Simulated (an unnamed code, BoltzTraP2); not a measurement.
## BaTlI3 (invented, perovskite type): deformation potentials from strained cells

What does a small strain do to the gap and valleys of BaTlI3 (invented, perovskite type)? The cell was relaxed beforehand at this level; its volume lies 20.9 % under that of the starting entry.

Main program and level: unnamed code; DFT PBEsol, scalar-relativistic, plane waves, PAW.

## Step 1: Set-up

It takes space group Pm-3m (No. 221, cubic). Conventional cell: a = 6.568 Å, b = 6.568 Å, c = 6.568 Å, α = 90.00°, β = 90.00°, γ = 90.00°. Tl has 12 I at 4.64 Å nearest. Nearest to Ba lie 6 I at 3.28 Å. Nearest to I lie 2 Ba at 3.28 Å. Farther neighbours and most contacts between anions are not listed.

## Step 2: Tight relaxation

The runs that follow take small differences, which need a base closer to rest than an ordinary relaxation gives.

input.yaml reads:

```yaml
crystal:
  lattice:
    - [6.5683734444, 0.0, 0.0]
    - [0.0, 6.5683734444, 0.0]
    - [0.0, 0.0, 6.5683734444]
  atoms:
    - { symbol: Tl, position: [0.0, 0.0, 0.0] }
    - { symbol: Ba, position: [0.5, 0.5, 0.5] }
    - { symbol: I, position: [0.5, 0.5, 0.0] }
    - { symbol: I, position: [0.5, 0.0, 0.5] }
    - { symbol: I, position: [0.0, 0.5, 0.5] }
kpoints:
  mp_grid: { grid: [4, 4, 4] }
hamiltonian:
  xc: pbesol
scf:
  occupations: { method: fixed }
output:
  forces: true
  stress: true
  eigenvalues: true
relax:
  adjacent_minimum: "off"
  f_tol: 0.001
  max_steps: 60
  cell: { stress_tol: 0.01 }
```

Started as:

```console
> dft run input.yaml --threads 4 --pin off --max-ram 9216MiB --backend cpu --events-out ev --progress --plain --runs-dir out
```

Numbers of over 12 decimals in the logs are rounded to 6 here.

What it wrote:

```text
Engine: dft, x86_64-unknown-linux-gnu
Pseudopotentials: kind: paw
Pseudopotential: Tl, paw, valence charge 13, recommended cutoff 420 eV (normal), Tl.paw
Pseudopotential: Ba, paw, valence charge 10, recommended cutoff 420 eV (normal), Ba.paw
Pseudopotential: I, paw, valence charge 17, recommended cutoff 420 eV (normal), I.paw
Functional definition: PBEsol
  exchange = pbesol_x
[...]
cell:  # Å, volume = 283.0204 Å³
    - [6.565572, 0, 0]
    - [0, 6.565572, 0]
    - [0, 0, 6.565572]
  atoms:
    - { symbol: Tl, position: [0, 0, 0] }
    - { symbol: Ba, position: [0.500000, 0.500000, 0.500000] }
    - { symbol: I, position: [0.500000, 0.500000, 0] }
    - { symbol: I, position: [0.500000, 0, 0.500000] }
    - { symbol: I, position: [0, 0.500000, 0.500000] }
[key lines of the parts left out:]
SCF converged after 6 iterations
Free energy (F): -39460.411279 eV
Fermi energy:    2.283947 eV
P = ⅓ Tr σ = 0.0000 GPa (0.000 kbar)
```

The job ended after 3.9 s (4 threads of AMD EPYC 9R45, shared host; peak memory 0.79 GiB; 14 s of CPU time).

Little changed from the start: no atom moved by 0.005 Å and no cell edge by 0.1 %.

This step gave:

- free energy: -39460.4113 eV
- pressure: 4.09e-5 GPa
- energy per atom: -7892.0823 eV
- volume per atom: 56.60 Å³
- VBM k: -0.5, -0.5, -0.5
- CBM k: 0, 0, -0.5
- gap on the ground-state mesh: 2.423 eV
- direct gap on the ground-state mesh: 2.665 eV

## Step 3: Effective masses

The curvature is taken from levels at small steps around each extremum, in 13 directions and at two step lengths.

input.yaml reads:

```yaml
crystal:
  lattice:
    - [6.5655721675, 0.0, 0.0]
    - [0.0, 6.5655721675, 0.0]
    - [0.0, 0.0, 6.5655721675]
  atoms:
    - { symbol: Tl, position: [0.0, 0.0, 0.0] }
    - { symbol: Ba, position: [0.5, 0.5, 0.5] }
    - { symbol: I, position: [0.5, 0.5, 0.0] }
    - { symbol: I, position: [0.5, 0.0, 0.5] }
    - { symbol: I, position: [0.0, 0.5, 0.5] }
kpoints:
  mp_grid: { grid: [4, 4, 4] }
hamiltonian:
  xc: pbesol
scf:
  occupations: { method: gaussian, width: 0.01 }
  n_extra_bands: 11
output:
  eigenvalues: true
  eigenstates:
    kpoints:
      - [0.0, 0.0, -0.5]
      - [0.008359546, 0.0, -0.5]
      - [0.0, 0.008359546, -0.5]
      - [0.0, 0.0, -0.491640454]
      - [0.005911092, 0.005911092, -0.5]
      - [0.005911092, -0.005911092, -0.5]
      - [0.005911092, 0.0, -0.494088908]
      - [0.005911092, 0.0, -0.505911092]
      [... 204 more points cut here ...]
checkpoint:
  read: start.run
  write: ck
  compress: false
  write_wavefunctions: false
  write_every: 100000
```

What it wrote:

```text
Warning: checkpoint.read: basis.xc_grid differs: saved 2, current 1 (points along each axis for each point of the dense box; where the key is left out runs that use forces, runs that use the stress, dielectric runs by a finite field, finite-displacement phonons, runs of phonons.displacement_patterns under a GGA or a meta-GGA, phonons by method: dfpt, dielectric runs by the response, runs on support functions, runs on [...]
[...]
--- Band table (eV; the first three rows and the last of 10) ---
  k-point 0: bands = [... 33 lower, 1.8231, 2.0891, 2.0891, 2.0891, 5.6094, 5.6094, 5.6094, 6.2458, ... 7 higher]
  k-point 1: bands = [... 33 lower, 1.7160, 1.7797, 2.0521, 2.0521, 5.0723, 5.4551, 5.4551, 6.2848, ... 7 higher]
  k-point 2: bands = [... 33 lower, 1.6079, 1.7378, 2.0421, 2.0421, 4.7073, 5.3284, 5.3284, 6.3264, ... 7 higher]
  k-point 9: bands = [... 33 lower, 0.8883, 2.2840, 2.2840, 2.2840, 5.5660, 5.5660, 5.5660, 8.0681, ... 7 higher]
[key lines of the parts left out:]
SCF converged after 3 iterations
Free energy (F): -39460.411329 eV
Fermi energy:    3.495641 eV
```

It took 11 s on 4 threads; peak memory 1.6 GiB; 45 s of CPU time.

This step gave:

```yaml
gap: 2.423 eV
least_direct_gap_at_the_extrema: 2.665 eV
```

Principal masses from central differences at 0.008 and 0.03 1/Å; none where several bands meet, where no mass tensor could be fitted or where the gap at the point is too small for a parabola. Band extrema:

```tsv
band	point	k1	k2	k3	valleys in the zone	degeneracy	E - E_VBM (eV)	direct gap there (eV)	m1 (m_e)	m2 (m_e)	m3 (m_e)	DOS mass of one valley (m_e)	conductivity mass (m_e)	non-parabolicity (1/eV)
conduction	X	0	0	-0.5	3	1	2.423	2.665	0.541	0.666	0.666	0.621	0.618	-
conduction	Γ-R 0.49	0.2436	0.2436	0.2436	8	1	2.567	2.821	0.452	1.23	1.23	0.882	0.782	-
valence	R	-0.5	-0.5	-0.5	1	3	0	3.282	-	-	-	-	-	-
valence	Γ	0	0	0	1	3	-0.1949	3.52	-	-	-	-	-	-
```

The refined gap is 2.423 eV, within a few meV of the value on the ground-state mesh. The valence top is threefold here, which spin–orbit coupling would split.

## Step 4: Strained cell: uniform, +0.5 %

Uniform scaling of the cell gives the volume potentials and the stiffness against it.

The cell differs from the one that the last finished run ended in (a 6.566 → 6.598 Å, b 6.566 → 6.598 Å, c 6.566 → 6.598 Å).

input.yaml reads:

```yaml
crystal:
  lattice:
    - [6.5984000283, 0.0, 0.0]
    - [0.0, 6.5984000283, 0.0]
    - [0.0, 0.0, 6.5984000283]
  atoms:
    - { symbol: Tl, position: [0.0, 0.0, 0.0] }
    - { symbol: Ba, position: [0.5, 0.5, 0.5] }
    - { symbol: I, position: [0.5, 0.5, 0.0] }
    - { symbol: I, position: [0.5, 0.0, 0.5] }
    - { symbol: I, position: [0.0, 0.5, 0.5] }
kpoints:
  mp_grid: { grid: [4, 4, 4] }
hamiltonian:
  xc: pbesol
scf:
  occupations: { method: gaussian, width: 0.01 }
  n_extra_bands: 9
output:
  forces: true
  stress: true
  eigenvalues: true
  eigenstates:
    kpoints:
      - [0.0, 0.0, 0.5]
      - [0.0, 0.5, 0.0]
      - [0.5, 0.0, 0.0]
      - [-0.243595825, -0.243595825, -0.243595825]
      - [-0.243595825, -0.243595825, 0.243595825]
      - [-0.243595825, 0.243595825, -0.243595825]
      - [-0.243595825, 0.243595825, 0.243595825]
      - [0.5, 0.5, 0.5]
  write_potential: true
  volumetric_format: npy
```

What it wrote:

```text
[...]
Crystal: 5 atoms, lattice volume = 287.287 Å³
Basis set: ecut = 420 eV, 5575 PW (Γ), exchange–correlation on 90×90×90 points (8 copies of the dense FFT grid, shifted against one another)
Bands: 46, of which v1, the nominal top of the filled ones, is band 37 counted from 1 (36 counted from 0)
Symmetry: 48 space group operations
[...]
k-points: 10 of 64
[...]
k-point 0: bands = [... 33 lower, 1.7237, 1.9674, 1.9674, 1.9674, 5.4620, 5.4620, 5.4620, 6.1428, ... 5 higher]
  k-point 1: bands = [... 33 lower, 1.6184, 1.6820, 1.9319, 1.9319, 4.9424, 5.3145, 5.3145, 6.1809, ... 5 higher]
  k-point 2: bands = [... 33 lower, 1.5082, 1.6417, 1.9234, 1.9234, 4.5881, 5.1924, 5.1924, 6.2214, ... 5 higher]
  k-point 9: bands = [... 33 lower, 0.7992, 2.1709, 2.1709, 2.1709, 5.4199, 5.4199, 5.4199, 7.9410, ... 5 higher]
[key lines of the parts left out:]
SCF converged after 6 iterations
Free energy (F): -39460.408673 eV
Fermi energy:    3.379540 eV
P = ⅓ Tr σ = -0.1921 GPa (-1.921 kbar)
```

Elapsed: 1.7 s, on 4 threads; peak memory 0.77 GiB.

From the run's Fermi level; bands 1 to 37 are filled. Levels at the listed points:

```tsv
k1	k2	k3	band 35 (eV)	band 36 (eV)	band 37 (eV)	band 38 (eV)	band 39 (eV)	band 40 (eV)
0	0	0.5	-1.738	-1.456	-1.456	1.209	1.813	1.813
0	0.5	0	-1.738	-1.456	-1.456	1.209	1.813	1.813
0.5	0	0	-1.738	-1.456	-1.456	1.209	1.813	1.813
-0.2436	-0.2436	-0.2436	-1.529	-1.529	-1.455	1.351	1.911	1.911
-0.2436	-0.2436	0.2436	-1.529	-1.529	-1.455	1.351	1.911	1.911
-0.2436	0.2436	-0.2436	-1.529	-1.529	-1.455	1.351	1.911	1.911
-0.2436	0.2436	0.2436	-1.529	-1.529	-1.455	1.351	1.911	1.911
0.5	0.5	0.5	-1.209	-1.209	-1.209	2.04	2.04	2.04
```

The pressure is -0.19 GPa.

The run ends at a pressure of -0.19 GPa.

## Step 5: Strained cell: uniform, -0.5 %

The same strain reversed: the difference of the two runs gives the linear term.

The cell differs from the one that the last finished run ended in (a 6.598 → 6.533 Å, b 6.598 → 6.533 Å, c 6.598 → 6.533 Å).

Edit input.yaml of step 4 so:

```diff
@@ -2,5 +2,5 @@
   lattice:
-    - [6.5984000283, 0.0, 0.0]
-    - [0.0, 6.5984000283, 0.0]
-    - [0.0, 0.0, 6.5984000283]
+    - [6.5327443066, 0.0, 0.0]
+    - [0.0, 6.5327443066, 0.0]
+    - [0.0, 0.0, 6.5327443066]
   atoms:
```

What it wrote:

```text
[...]
Crystal: 5 atoms, lattice volume = 278.796 Å³
Basis set: ecut = 420 eV, 5449 PW (Γ), exchange–correlation on 90×90×90 points (8 copies of the dense FFT grid, shifted against one another)
Bands: 46, of which v1, the nominal top of the filled ones, is band 37 counted from 1 (36 counted from 0)
Symmetry: 48 space group operations
[...]
k-points: 10 of 64
[...]
k-point 0: bands = [... 33 lower, 1.9249, 2.2145, 2.2145, 2.2145, 5.7596, 5.7596, 5.7596, 6.3507, ... 5 higher]
  k-point 1: bands = [... 33 lower, 1.8158, 1.8796, 2.1762, 2.1762, 5.2042, 5.5980, 5.5980, 6.3905, ... 5 higher]
  k-point 2: bands = [... 33 lower, 1.7102, 1.8360, 2.1646, 2.1646, 4.8282, 5.4667, 5.4667, 6.4331, ... 5 higher]
  k-point 9: bands = [... 33 lower, 0.9795, 2.3996, 2.3996, 2.3996, 5.7145, 5.7145, 5.7145, 8.1978, ... 5 higher]
[key lines of the parts left out:]
SCF converged after 7 iterations
Free energy (F): -39460.408566 eV
Fermi energy:    3.613931 eV
P = ⅓ Tr σ = 0.2077 GPa (2.077 kbar)
```

The job ended after 1.7 s (4 threads; peak memory 0.77 GiB; 6 s of CPU time).

From the run's Fermi level; bands 1 to 37 are filled. Levels at the listed points:

```tsv
k1	k2	k3	band 35 (eV)	band 36 (eV)	band 37 (eV)	band 38 (eV)	band 39 (eV)	band 40 (eV)
0	0	0.5	-1.778	-1.449	-1.449	1.214	1.853	1.853
0	0.5	0	-1.778	-1.449	-1.449	1.214	1.853	1.853
0.5	0	0	-1.778	-1.449	-1.449	1.214	1.853	1.853
-0.2436	-0.2436	-0.2436	-1.553	-1.553	-1.476	1.359	1.962	1.962
-0.2436	-0.2436	0.2436	-1.553	-1.553	-1.476	1.359	1.962	1.962
-0.2436	0.2436	-0.2436	-1.553	-1.553	-1.476	1.359	1.962	1.962
-0.2436	0.2436	0.2436	-1.553	-1.553	-1.476	1.359	1.962	1.962
0.5	0.5	0.5	-1.214	-1.214	-1.214	2.101	2.101	2.101
```

The pressure is 0.21 GPa.

The run ends at a pressure of 0.21 GPa.

## Step 6: Strained cell: along z, +0.5 %

A stretch along z lowers the symmetry: it can split degenerate edges and shift valleys on the z axis against those on x and y.

The cell differs from the one that the last finished run ended in (a 6.533 → 6.566 Å, b 6.533 → 6.566 Å, c 6.533 → 6.598 Å).

Edit input.yaml of step 5 so:

```diff
@@ -2,5 +2,5 @@
   lattice:
-    - [6.5327443066, 0.0, 0.0]
-    - [0.0, 6.5327443066, 0.0]
-    - [0.0, 0.0, 6.5327443066]
+    - [6.5655721675, 0.0, 0.0]
+    - [0.0, 6.5655721675, 0.0]
+    - [0.0, 0.0, 6.5984000283]
   atoms:
```

What it wrote:

```text
[...]
Crystal: 5 atoms, lattice volume = 284.436 Å³
Basis set: ecut = 420 eV, 5515 PW (Γ), exchange–correlation on 90×90×90 points (8 copies of the dense FFT grid, shifted against one another)
Bands: 46, of which v1, the nominal top of the filled ones, is band 37 counted from 1 (36 counted from 0)
Symmetry: 16 space group operations
[...]
k-points: 18 of 64
[...]
k-point 0: bands = [... 33 lower, 1.7912, 2.0422, 2.0512, 2.0512, 5.5571, 5.5618, 5.5618, 6.2089, ... 5 higher]
  k-point 1: bands = [... 33 lower, 1.6856, 1.7453, 2.0158, 2.0158, 5.0311, 5.4121, 5.4121, 6.2463, ... 5 higher]
  k-point 2: bands = [... 33 lower, 1.5706, 1.7051, 2.0062, 2.0062, 4.6726, 5.2891, 5.2891, 6.2862, ... 5 higher]
  k-point 17: bands = [... 33 lower, 0.8671, 2.2436, 2.2436, 2.2508, 5.5150, 5.5182, 5.5182, 8.0219, ... 5 higher]
[key lines of the parts left out:]
SCF converged after 7 iterations
Free energy (F): -39460.410530 eV
Fermi energy:    3.457764 eV
P = ⅓ Tr σ = -0.0647 GPa (-0.647 kbar)
```

The job ended after 2.6 s (4 threads; peak memory 0.82 GiB).

From the run's Fermi level; bands 1 to 37 are filled. Levels at the listed points:

```tsv
k1	k2	k3	band 35 (eV)	band 36 (eV)	band 37 (eV)	band 38 (eV)	band 39 (eV)	band 40 (eV)
0	0	0.5	-1.753	-1.452	-1.452	1.215	1.831	1.831
0	0.5	0	-1.752	-1.461	-1.454	1.207	1.822	1.823
0.5	0	0	-1.752	-1.461	-1.454	1.207	1.822	1.823
-0.2436	-0.2436	-0.2436	-1.538	-1.538	-1.463	1.353	1.923	1.93
-0.2436	-0.2436	0.2436	-1.538	-1.538	-1.463	1.353	1.923	1.93
-0.2436	0.2436	-0.2436	-1.538	-1.538	-1.463	1.353	1.923	1.93
-0.2436	0.2436	0.2436	-1.538	-1.538	-1.463	1.353	1.923	1.93
0.5	0.5	0.5	-1.214	-1.214	-1.207	2.057	2.06	2.06
```

At this level the gap is 2.41 eV on the k-mesh of the self-consistent run, which can miss the band edges.

## Step 7: Strained cell: along z, -0.5 %

The opposite sign, so that central differences cancel the even orders.

The cell differs from the one that the last finished run ended in (c 6.598 → 6.533 Å).

Edit input.yaml of step 6 so:

```diff
@@ -4,3 +4,3 @@
     - [0.0, 6.5655721675, 0.0]
-    - [0.0, 0.0, 6.5984000283]
+    - [0.0, 0.0, 6.5327443066]
   atoms:
```

What it wrote:

```text
[...]
Crystal: 5 atoms, lattice volume = 281.605 Å³
Basis set: ecut = 420 eV, 5481 PW (Γ), exchange–correlation on 90×90×90 points (8 copies of the dense FFT grid, shifted against one another)
Bands: 46, of which v1, the nominal top of the filled ones, is band 37 counted from 1 (36 counted from 0)
Symmetry: 16 space group operations
[...]
k-points: 18 of 64
[...]
k-point 0: bands = [... 33 lower, 1.8598, 2.1273, 2.1273, 2.1373, 5.6577, 5.6577, 5.6624, 6.2795, ... 5 higher]
  k-point 1: bands = [... 33 lower, 1.7468, 1.8144, 2.0888, 2.0888, 5.1136, 5.4986, 5.4986, 6.3235, ... 5 higher]
  k-point 2: bands = [... 33 lower, 1.6455, 1.7708, 2.0783, 2.0783, 4.7420, 5.3681, 5.3681, 6.3669, ... 5 higher]
  k-point 17: bands = [... 33 lower, 0.9271, 2.3175, 2.3246, 2.3246, 5.6143, 5.6143, 5.6173, 8.1037, ... 5 higher]
[key lines of the parts left out:]
SCF converged after 7 iterations
Free energy (F): -39460.410485 eV
Fermi energy:    3.533309 eV
P = ⅓ Tr σ = 0.0686 GPa (0.686 kbar)
```

Run time: 2.3 s. Hardware: 4 threads; peak memory 0.82 GiB; 8.5 s of CPU time.

From the run's Fermi level; bands 1 to 37 are filled. Levels at the listed points:

```tsv
k1	k2	k3	band 35 (eV)	band 36 (eV)	band 37 (eV)	band 38 (eV)	band 39 (eV)	band 40 (eV)
0	0	0.5	-1.762	-1.455	-1.455	1.209	1.835	1.835
0	0.5	0	-1.763	-1.453	-1.444	1.217	1.844	1.845
0.5	0	0	-1.763	-1.453	-1.444	1.217	1.844	1.845
-0.2436	-0.2436	-0.2436	-1.544	-1.543	-1.468	1.358	1.943	1.95
-0.2436	-0.2436	0.2436	-1.544	-1.543	-1.468	1.358	1.943	1.95
-0.2436	0.2436	-0.2436	-1.544	-1.543	-1.468	1.358	1.943	1.95
-0.2436	0.2436	0.2436	-1.544	-1.543	-1.468	1.358	1.943	1.95
0.5	0.5	0.5	-1.216	-1.209	-1.209	2.081	2.081	2.084
```

The run ends at a pressure of 0.07 GPa.

## Step 8: Strained cell: shear along [111], +0.5 %

A shear along [111] gives the trigonal potential and C44.

The cell differs from the one that the last finished run ended in (c 6.533 → 6.566 Å, α 90.0 → 89.4°, β 90.0 → 89.4°, γ 90.0 → 89.4°).

Edit input.yaml of step 7 so:

```diff
@@ -2,5 +2,5 @@
   lattice:
-    - [6.5655721675, 0.0, 0.0]
-    - [0.0, 6.5655721675, 0.0]
-    - [0.0, 0.0, 6.5327443066]
+    - [6.5655721675, 0.0328278608, 0.0328278608]
+    - [0.0328278608, 6.5655721675, 0.0328278608]
+    - [0.0328278608, 0.0328278608, 6.5655721675]
   atoms:
```

What it wrote:

```text
[...]
Crystal: 5 atoms, lattice volume = 282.999 Å³
Basis set: ecut = 420 eV, 5515 PW (Γ), exchange–correlation on 90×90×90 points (8 copies of the dense FFT grid, shifted against one another)
Bands: 46, of which v1, the nominal top of the filled ones, is band 37 counted from 1 (36 counted from 0)
Symmetry: 12 space group operations
[...]
k-points: 13 of 64
[...]
k-point 0: bands = [... 33 lower, 1.8426, 2.0737, 2.0992, 2.0992, 5.5911, 5.6205, 5.6205, 6.2445, ... 5 higher]
  k-point 1: bands = [... 33 lower, 1.7212, 1.7823, 2.0391, 2.0675, 5.0728, 5.4444, 5.4676, 6.2861, ... 5 higher]
  k-point 2: bands = [... 33 lower, 1.6086, 1.7384, 2.0260, 2.0599, 4.7075, 5.3156, 5.3426, 6.3283, ... 5 higher]
  k-point 12: bands = [... 33 lower, 0.8893, 2.2802, 2.2877, 2.2877, 5.5489, 5.5766, 5.5766, 8.0605, ... 5 higher]
[key lines of the parts left out:]
SCF converged after 7 iterations
Free energy (F): -39460.411274 eV
Fermi energy:    3.497607 eV
P = ⅓ Tr σ = -0.0004 GPa (-0.004 kbar)
```

It took 2 s on 4 threads; peak memory 0.78 GiB; 7.1 s of CPU time.

From the run's Fermi level; bands 1 to 37 are filled. Levels at the listed points:

```tsv
k1	k2	k3	band 35 (eV)	band 36 (eV)	band 37 (eV)	band 38 (eV)	band 39 (eV)	band 40 (eV)
0	0	0.5	-1.759	-1.472	-1.438	1.21	1.818	1.845
0	0.5	0	-1.759	-1.472	-1.438	1.21	1.818	1.845
0.5	0	0	-1.759	-1.472	-1.438	1.21	1.818	1.845
-0.2436	-0.2436	-0.2436	-1.521	-1.521	-1.458	1.369	1.956	1.956
-0.2436	-0.2436	0.2436	-1.557	-1.545	-1.465	1.349	1.918	1.938
-0.2436	0.2436	-0.2436	-1.557	-1.545	-1.465	1.349	1.918	1.938
-0.2436	0.2436	0.2436	-1.557	-1.545	-1.465	1.349	1.918	1.938
0.5	0.5	0.5	-1.217	-1.21	-1.21	2.051	2.079	2.079
```

The run ends at a pressure of 0.00 GPa.

(Part 1 of 2 ends here.)

[Launcher and loader lines and one remark on files are left out of these logs.]

[Logs are printed without paths, hosts, clocks, repeated set-up lines and the standing remarks that a program may print on its own settings, such as how far it seeks lower states.]

[Hosts, paths, dates, database ids (printed as entryN), source tags and the programs' standing remarks are cut or masked in the printed files.]
